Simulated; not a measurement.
# V/AlN/V: the effect of an inserted layer, part 5 of 7

The clean V/AlN/V junction against two with a changed interface. Both electrodes are V bcc(001); the barrier is AlN rock salt(001) (non-polar). In the first transport cell, after relaxation, the nearest pair of electrode and barrier is V–N at 1.99 Å, along the normal, at the lower face and V–N at 1.99 Å, along the normal, at the upper one. Added layers are forced onto the same net, whatever their own spacing. All share a net of side 2.98 Å, which strains the lower electrode by +0.0 % and the barrier by +3.5 %, against typed lattice constants near PBE's. The first steps treat the bulk electrodes alone.

PBE DFT, plane waves, PAW files (the session's first sound run).

So far, transmission at the Fermi level (a spin, zone mean): step 4 (transmission over a wide range of energy, atomic planes in the barrier 4, gap …) 0.00290; step 5 (conductance, atomic planes in the barrier 4, gap between the electrodes 9.87 Å) 0.00287.

### 7. T(E) of the junction, gap between the electrodes 11.88 Å, lead length [15.2, 14.93] Å

This step: PBE DFT, plane waves, PAW files; ballistic transmission by layer matching between semi-infinite leads.

System of this step: V/VN layer/AlN/V. The cell holds 32 atoms: 23 V, 5 N and 4 Al. Cell: a = 2.980 Å, b = 2.980 Å, c = 56.002 Å, α = 90.0°, β = 90.0°, γ = 90.0°. Regions: left electrode, 11 atoms (11 V); barrier, 10 atoms (1 V, 5 N and 4 Al); right electrode, 11 atoms (11 V). Vacuum lies along c.

A wide window again for the changed junction, to set beside the clean one.

File input.yaml:

```yaml
crystal:
  lattice:
    - [2.98, 0.0, 0.0]
    - [0.0, 2.98, 0.0]
    - [0.0, 0.0, 56.0017316063]
  atoms:
    - { symbol: V, position: [0.0, 0.0, 0.1249961349] }
    - { symbol: V, position: [0.5, 0.5, 0.1519434182] }
    - { symbol: V, position: [0.0, 0.0, 0.1788907015] }
    - { symbol: V, position: [0.5, 0.5, 0.2058379848] }
    - { symbol: V, position: [0.0, 0.0, 0.2327852681] }
    - { symbol: V, position: [0.5, 0.5, 0.2597325514] }
    - { symbol: V, position: [0.0, 0.0, 0.2866798347] }
    - { symbol: V, position: [0.5, 0.5, 0.313627118] }
    - { symbol: V, position: [0.0, 0.0, 0.3405744013] }
    - { symbol: V, position: [0.5, 0.5, 0.3675216846] }
    - { symbol: V, position: [0.0, 0.0, 0.396340956] }
    - { symbol: V, position: [0.5, 0.0, 0.4291499823] }
    - { symbol: "N", position: [0.0, 0.5, 0.429065395] }
    - { symbol: "N", position: [0.5, 0.0, 0.46760348] }
    - { symbol: Al, position: [0.0, 0.5, 0.4666533605] }
    - { symbol: "N", position: [0.0, 0.5, 0.502793176] }
    - { symbol: Al, position: [0.5, 0.0, 0.5026152945] }
    - { symbol: "N", position: [0.5, 0.0, 0.5385109608] }
    - { symbol: Al, position: [0.0, 0.5, 0.5378276043] }
    - { symbol: "N", position: [0.0, 0.5, 0.5730316845] }
    - { symbol: Al, position: [0.5, 0.0, 0.5741576869] }
    - { symbol: V, position: [0.0, 0.5, 0.608423909] }
    - { symbol: V, position: [0.5, 0.0, 0.6324783154] }
    - { symbol: V, position: [0.0, 0.5, 0.6594255987] }
    - { symbol: V, position: [0.5, 0.0, 0.686372882] }
    - { symbol: V, position: [0.0, 0.5, 0.7133201653] }
    - { symbol: V, position: [0.5, 0.0, 0.7402674486] }
    - { symbol: V, position: [0.0, 0.5, 0.7672147319] }
    - { symbol: V, position: [0.5, 0.0, 0.7941620152] }
    - { symbol: V, position: [0.0, 0.5, 0.8211092985] }
    - { symbol: V, position: [0.5, 0.0, 0.8480565818] }
    - { symbol: V, position: [0.0, 0.5, 0.8750038651] }
kpoints:
  mp_grid: { grid: [10, 10, 1] }
scf:
  occupations: { method: fermi_dirac, width: 0.1 }
  max_iter: 150
hamiltonian:
  xc: pbe
output:
  transmission:
    kmesh: [12, 12]
    e_range: [-2.5, 2.5]
    de: 0.1
    leads: [[4, 5], [26, 27]]
  dos: { projected: true, e_range: [-6, 5], de: 0.05 }
  write_potential: true
  write_density: true
  volumetric_format: npy
  elf: true
```

Command:

```console
dft run input.yaml --threads 4 --pin off --max-ram 10240MiB --backend cpu --events-out ev --progress --plain --runs-dir out
```

Numbers of over 12 decimals in the logs are rounded to 6 here.

Output:

```text
[...]
Crystal: 32 atoms, lattice volume = 497.318 Å³
Basis set: ecut = 420 eV, 9399 PW (Γ)
Bands: 202, of which v1, the nominal top of the filled ones, is band 168 counted from 1 (167 counted from 0)
Symmetry: 4 space group operations
[...]
k-points: 36 of 100
[...]
SCF iter   1: F=—  HF=-71063.449736 eV  |F-HF|=—  |Δ(HF+E_count)|=         —  Δρ=3.42e-2  dr2=2.03e2  ethr=1.77e-3  ⟨swp⟩=8.4  Hψ=30413  notcnv=0
[...]
SCF iter  12: F=-71062.506344 eV  HF=-71062.506344 eV  |F-HF|=1.18e-8  |Δ(HF+E_count)|=   1.57e-8  Δρ=8.53e-7  dr2=1.86e-8  ethr=2.98e-11  ⟨swp⟩=9.8  Hψ=18692  notcnv=0
SCF 1 converged in 12 iterations: F = -71062.506344 eV  dr2 = 1.86e-8
[...]
transmission: 188 of 1862 steps passed
transmission: 378 of 1862 steps passed
[...]
transmission: 1862 of 1862 steps passed
[...]
SCF converged after 12 iterations
Free energy (F): -71062.506344 eV
[...]
Internal energy: -71061.278342 eV  (E = F + TS)
E sigma→0 (E₀):  -71061.892343 eV
Entropy (-TS):   -1.228002 eV (-38.375 meV/atom)
Fermi energy:    11.469885 eV
[...]
--- Band table (eV; the first three rows and the last of 36) ---
  k-point 0: bands = [... 164 lower, 11.8375, 11.8380, 11.8395, 11.8843, 11.8843, 11.9195, 11.9322, 11.9626, ... 30 higher]
  k-point 1: bands = [... 164 lower, 11.7255, 11.7656, 11.7904, 11.7930, 11.8408, 11.8487, 11.9429, 11.9442, ... 30 higher]
  k-point 2: bands = [... 164 lower, 11.5606, 11.5737, 11.5842, 11.7014, 11.7106, 11.7229, 11.8115, 11.8373, ... 30 higher]
  k-point 35: bands = [... 164 lower, 11.1943, 11.1950, 11.3433, 11.6390, 11.7958, 11.8202, 11.8311, 11.9759, ... 30 higher]
--- Transmission ---
  basis      : 69 plane waves across, 38 finite elements along
  points     : 49, standing for a mesh of 12 x 12
[...]
channels       : 2.381944e0 a spin
[...]
slowest decay  : 0.1289 /Å at (0.4167, 0.2500)
[...]
channels       : 2.381944e0 a spin
[...]
slowest decay  : 0.1285 /Å at (0.4167, 0.2500)
  junction   : crystal 0 to crystal 1, 14.49 to 41.40 Å
    transmission   : 1.164380e-3 a spin
[...]
```

It took 6.2 min on 4 threads of AMD EPYC 7R13 (Zen 3), shared host; peak memory 4.9 GiB.

This step gave:

* free energy: -71062.5063 eV
* Fermi energy: 11.47 eV
* transmission at the Fermi level (a spin, zone mean): 0.001164
* channels of the lower lead: 2.382
* channels of the upper lead: 2.382
* potential step in the lower lead: 16.4 meV
* potential step in the upper lead: 6.4 meV

One spin. Table of transmission, zone mean by energy, zero at the Fermi level:

energy (eV), log10 transmission, zone mean and a bar from the least value:
```
    -2.50       -1.1 ##############################
    -2.30       -1.4 ###########################
    -2.00       -1.9 #####################
    -1.80       -2.1 ###################
    -1.50       -3.1 ##########
    -1.30       -3.0 ##########
    -1.10       -2.7 #############
    -0.80       -2.6 ###############
    -0.60       -2.7 ##############
    -0.40       -3.0 ###########
    -0.10       -2.9 ############
     0.00       -2.9 ###########
     0.10       -2.8 ############
     0.40       -2.2 ###################
     0.60       -3.0 ##########
     0.80       -3.0 ###########
     1.10       -3.8 ##
     1.30       -4.1 
     1.50       -3.6 #####
     1.80       -3.0 ###########
     2.00       -2.6 ##############
     2.30       -2.1 ####################
     2.50       -1.4 ##########################
```

One spin. Open channels, zone mean against energy, zero at the Fermi level:

```
energy (eV)  lower lead  upper lead
      -2.50        1.62        1.62
      -2.40        1.53        1.53
      -2.20        1.77        1.77
      -2.10        1.38        1.38
      -2.00        1.22        1.22
      -1.80        1.02        1.02
      -1.70       0.854       0.854
      -1.60       0.799       0.799
      -1.40       0.660       0.660
      -1.30        1.08        1.08
      -1.10        1.74        1.74
      -1.00        1.97        1.97
      -0.90        1.88        1.88
      -0.70        2.30        2.30
      -0.60        2.08        2.08
      -0.50        2.35        2.35
      -0.30        2.52        2.52
      -0.20        2.85        2.85
      -0.10        2.80        2.80
       0.00        2.38        2.38
       0.10        2.30        2.30
       0.20        2.08        2.08
       0.30        1.74        1.74
       0.50        1.10        1.10
       0.60        1.18        1.18
       0.70        1.10        1.07
       0.90        1.04        1.04
       1.00        1.04        1.04
       1.10        1.18        1.18
       1.30        1.12        1.12
       1.40        1.07        1.07
       1.60        1.79        1.79
       1.70        2.07        2.07
       1.80        2.25        2.25
       2.00        2.53        2.53
       2.10        2.58        2.58
       2.20        2.47        2.47
       2.40        2.16        2.16
       2.50        2.08        2.11
```

Transmission over k1 and k2. At 0.0000 eV from the Fermi level.

Ten even steps from '_' (0.00 × 1e-3) to '@' (5.59 × 1e-3):
```
::%%%%______________%%%%
==@@::..____::____..::@@
________::--==--::______
::::__________________::
........##______##......
::..--@@--______--@@--..
........##______##......
::::__________________::
________::--==--::______
==@@::..____::____..::@@
::%%%%______________%%%%
__--..______..______..--
```
Columns: k1 (b1) from -0.5 to 0.417; rows upwards: k2 (b2) from -0.5 to 0.417.

Open channels of the lower lead over k1 and k2. At 0.0000 eV from the Fermi level.

Ten even steps from '_' (0.00) to '@' (5.00):
```
====::__**%%@@%%**__::==
==::::::::@@@@@@::::::::
==__::====******====::__
==**::====******====::**
%%%%@@****::::::****@@%%
%%@@@@****::::::****@@@@
%%%%@@****::::::****@@%%
==**::====******====::**
==__::====******====::__
==::::::::@@@@@@::::::::
====::__**%%@@%%**__::==
==========%%%%%%========
```
Columns: k1 (b1) from -0.5 to 0.417; rows upwards: k2 (b2) from -0.5 to 0.417.

Projected DOS an atom over height of the atomic layer and energy from the Fermi level. Layers: V V V V V V V V V V V VN AlN AlN AlN AlN V V V V V V V V V V V; projections on atoms miss part of the total, and the computed bands can run out at the top of the range; a column is the mean of 2 neighbouring layers, the last of those left over.

Ten even steps from '0' (0.02 states/eV) to '9' (3.26 states/eV), each cell a mean:
```
31112300211114
52112200421128
62223300522329
44555400355535
55655300456646
55554200455555
56666400566665
53333200443345
31123200321222
33333200232333
44444100344444
33333110333332
12222011322221
11111011211110
00000021000000
00000011000000
00000111000000
00000111000000
00000101000000
00000201000000
00000101000000
00000101000000
```
Columns: height of the atomic layer (Å) from 7.75 to 49 (not evenly spaced); rows upwards: energy from the Fermi level (eV) from -6 to 1.05.

Valence density in the cb plane at fractional x = 0.000, with atoms of V and N and Al within 0.2 Å of it. It is the smooth field of the valence electrons, not physical close to the nuclei.

Ten steps, logarithmic in the rise over the least value, from '0' (0 e/Å³) to '9' (15 e/Å³), each cell a mean:
```
21136997311248985222110011100111100111011111
21124664211125653233321111111233211111123332
11112222111122222356532100013465421000235653
11111111111111112466642100023566531000246664
11111121111111111356642100023566431000246664
11122443211123432245431100112344321001124543
21125786211136874222211111111222111111112221
21137997311248996211110011100111000111001111
```
Columns run along c (16.0 Å, from fractional 0.31 to 0.59 of the cell), rows up along b (3.0 Å). Atoms in or near the plane, at fractional coordinates: V at (0.34, 0.00), V at (0.40, 0.00), N at (0.43, 0.50), Al at (0.47, 0.50), N at (0.50, 0.50), Al at (0.54, 0.50), N at (0.57, 0.50).

Electrostatic potential energy in the cb plane at fractional x = 0.000, with atoms of V and N and Al within 0.2 Å of it. With pseudopotentials it is smooth inside the atoms' cores, unlike the true potential.

Ten even steps from '0' (-27 eV) to '9' (13 eV), each cell a mean:
```
99889999999998899999999999999999999999999999
87657899889976578988898644699996447999975468
75555784127755557831387211279962223799832226
65775671005657756600065133159951332699723324
75675672006756756710166122169952222799722325
86555897569865558975698422489984225899952247
98778999999987789999999877899998779999997789
99999999999999999999999999999999999999999999
```
Columns run along c (16.0 Å, from fractional 0.45 to 0.73 of the cell; values clipped at the 3rd and 97th percentile), rows up along b (3.0 Å). Atoms in or near the plane, at fractional coordinates: Al at (0.47, 0.50), N at (0.50, 0.50), Al at (0.54, 0.50), N at (0.57, 0.50), V at (0.61, 0.50), V at (0.66, 0.50), V at (0.71, 0.50).

ELF in the cb plane at fractional x = 0.000, with atoms of V and N and Al within 0.2 Å of it. It is the smooth field of the valence electrons, not physical close to the nuclei.

Values, 5 rows by 16 columns, each cell a mean:
```
0.38 0.58 0.33 0.38 0.58 0.35 0.33 0.62 0.28 0.36 0.15 0.15 0.27 0.42 0.14 0.14
0.31 0.22 0.46 0.31 0.23 0.47 0.39 0.18 0.61 0.71 0.25 0.09 0.68 0.72 0.29 0.11
0.46 0.40 0.47 0.45 0.40 0.47 0.59 0.25 0.59 0.56 0.33 0.12 0.73 0.52 0.37 0.15
0.28 0.28 0.43 0.28 0.28 0.45 0.31 0.29 0.52 0.67 0.21 0.11 0.58 0.73 0.23 0.12
0.42 0.65 0.29 0.42 0.64 0.31 0.38 0.67 0.21 0.22 0.13 0.15 0.16 0.25 0.11 0.14
```
Columns run along c (16.0 Å, from fractional 0.27 to 0.56 of the cell), rows up along b (3.0 Å). Atoms in or near the plane, at fractional coordinates: V at (0.29, 0.00), V at (0.34, 0.00), V at (0.40, 0.00), N at (0.43, 0.50), Al at (0.47, 0.50), N at (0.50, 0.50), Al at (0.54, 0.50).

At the Fermi level the transmission is 0.0012, as a zone mean for one spin on this coarse mesh. In the worse lead the potential repeats within 16 meV, which the program lets pass.

### 8. Conductance, gap between the electrodes 11.88 Å, lead length [15.2, 14.93] Å

The conductance of the changed junction, on the mesh and energies of the first conductance run.

input.yaml: that of step 7 with these lines changed.

```diff
@@ -47,10 +47,5 @@
   transmission:
-    kmesh: [12, 12]
-    e_range: [-2.5, 2.5]
-    de: 0.1
+    kmesh: [24, 24]
+    e_range: [-0.26, 0.27]
+    de: 0.0375
     leads: [[4, 5], [26, 27]]
-  dos: { projected: true, e_range: [-6, 5], de: 0.05 }
-  write_potential: true
-  write_density: true
-  volumetric_format: npy
-  elf: true
```

Output:

```text
[...]
Crystal: 32 atoms, lattice volume = 497.318 Å³
Basis set: ecut = 420 eV, 9399 PW (Γ)
Bands: 202, of which v1, the nominal top of the filled ones, is band 168 counted from 1 (167 counted from 0)
Symmetry: 4 space group operations
[...]
k-points: 36 of 100
[...]
SCF iter   1: F=—  HF=-71063.449736 eV  |F-HF|=—  |Δ(HF+E_count)|=         —  Δρ=3.42e-2  dr2=2.03e2  ethr=1.77e-3  ⟨swp⟩=8.4  Hψ=30413  notcnv=0
[...]
SCF iter  12: F=-71062.506344 eV  HF=-71062.506344 eV  |F-HF|=1.18e-8  |Δ(HF+E_count)|=   1.57e-8  Δρ=8.53e-7  dr2=1.86e-8  ethr=2.98e-11  ⟨swp⟩=9.8  Hψ=18692  notcnv=0
SCF 1 converged in 12 iterations: F = -71062.506344 eV  dr2 = 1.86e-8
[...]
transmission: 644 of 6422 steps passed
transmission: 1290 of 6422 steps passed
[...]
transmission: 6422 of 6422 steps passed
SCF converged after 12 iterations
Free energy (F): -71062.506344 eV
[...]
Internal energy: -71061.278342 eV  (E = F + TS)
E sigma→0 (E₀):  -71061.892343 eV
Entropy (-TS):   -1.228002 eV (-38.375 meV/atom)
Fermi energy:    11.469885 eV
[...]
--- Band table (eV; the first three rows and the last of 36) ---
  k-point 0: bands = [... 164 lower, 11.8375, 11.8380, 11.8395, 11.8843, 11.8843, 11.9195, 11.9322, 11.9626, ... 30 higher]
  k-point 1: bands = [... 164 lower, 11.7255, 11.7656, 11.7904, 11.7930, 11.8408, 11.8487, 11.9429, 11.9442, ... 30 higher]
  k-point 2: bands = [... 164 lower, 11.5606, 11.5737, 11.5842, 11.7014, 11.7106, 11.7229, 11.8115, 11.8373, ... 30 higher]
  k-point 35: bands = [... 164 lower, 11.1943, 11.1950, 11.3433, 11.6390, 11.7958, 11.8202, 11.8311, 11.9759, ... 30 higher]
--- Transmission ---
  basis      : 69 plane waves across, 38 finite elements along
  points     : 169, standing for a mesh of 24 x 24
[...]
filled         : 6.8 meV over the level at which it is neutral
    channels       : 2.484375e0 a spin
[...]
slowest decay  : 0.0541 /Å at (0.2917, 0.5000)
[...]
filled         : 7.4 meV over the level at which it is neutral
    channels       : 2.484375e0 a spin
[...]
slowest decay  : 0.0524 /Å at (0.2917, 0.5000)
  junction   : crystal 0 to crystal 1, 14.49 to 41.40 Å
    transmission   : 1.168878e-3 a spin
    conductance    : 1.1551e12 S/m² at 300 K (1.1593e12 on every other point, 1.2025e12 on every other energy)
    error estimate : 4.1 % from the energy spacing and 176.4 % from band edges of the leads and from resonances (wavevectors taken as independent; lower de), 16.0 % from the k-mesh, 22.7 % from the steps of its leads' Hamiltonians or their offsets (lay more layers), 0.6 % from the distance to neutral
    resistance     : 8.6529e-1 Ω µm² beyond half of each lead's own
```

Run time: 11 min. Hardware: 4 threads; peak memory 3.8 GiB.

Numbers from this step:

```
transmission at the Fermi level (a spin, zone mean) : 0.001169
channels of the lower lead                          : 2.484
channels of the upper lead                          : 2.484
ballistic conductance of the upper lead             : 2.19e15 S/m²
junction conductance                                : 1.16e12 S/m²
error estimates by source, in the log's order       : 4.1, 176.4, 16, 22.7, 0.6 %
resistance-area product beyond the leads            : 0.8653 Ω um²
```

One spin. The transmission, zone mean by energy, zero at the Fermi level:

```
energy (eV)  transmission, zone mean
     -0.260                  0.00143
     -0.223                  0.00133
     -0.185                  0.00138
     -0.147                  0.00146
     -0.110                  0.00150
     -0.072                  0.00137
     -0.035                  0.00145
      0.003                  0.00117
      0.040                  0.00134
      0.077                  0.00159
      0.115                  0.00116
      0.152                  0.00132
      0.190                  0.00137
      0.228                  0.00140
      0.265                  0.00153
```

One spin. The open channels, zone mean by energy, zero at the Fermi level:

```
energy (eV)  lower lead  upper lead
     -0.260        2.67        2.67
     -0.223        2.87        2.87
     -0.185        2.80        2.80
     -0.147        2.79        2.79
     -0.110        2.83        2.83
     -0.072        2.70        2.71
     -0.035        2.59        2.59
      0.003        2.48        2.48
      0.040        2.39        2.39
      0.077        2.33        2.33
      0.115        2.19        2.19
      0.152        2.10        2.10
      0.190        2.03        2.03
      0.228        1.95        1.95
      0.265        1.86        1.86
```

Transmission over k1 and k2. At 0.0025 eV from the Fermi level.

Ten even steps from '0' (0.00 × 1e-2) to '9' (1.13 × 1e-2):
```
002320000000000000002320
123640000000000000004632
235920000000000000002953
225610000000100000001652
005100001001210010000150
010000001012121010000001
200000000100000100000000
011000000000000000000011
110000002000000020000001
000000013200000231000000
000011121000000012111000
110012401200000210421001
000011121000000012111000
000000013200000231000000
110000002000000020000001
011000000000000000000011
200000000100000100000000
010000001012121010000001
005100001001210010000150
225610000000100000001652
235920000000000000002953
123640000000000000004632
002320000000000000002320
001200000000000000000210
```
Columns: k1 (b1) from -0.5 to 0.458; rows upwards: k2 (b2) from -0.5 to 0.458.

G = 1.2e12 S/m² (1/G = 0.866 Ω µm²). Apart from band edges and resonances, the largest error estimate is 23 %, from the leads' potential steps. For edges and narrow resonances that could lie between the energies solved the program puts 176 %, while dropping every other energy moves G by 4.1 %. In the worse lead the potential repeats within 16 meV, which the program lets pass, though it still puts 23 % of error on the junction's conductance through them.

(Part 5 of 7 ends here.)

[Logs are printed without paths, hosts, clocks, repeated set-up lines and the standing remarks that a program may print on its own settings, such as how far it seeks lower states.]

[Hosts, paths, dates, database ids (printed as entryN), source tags and the programs' standing remarks are cut or masked in the printed files.]
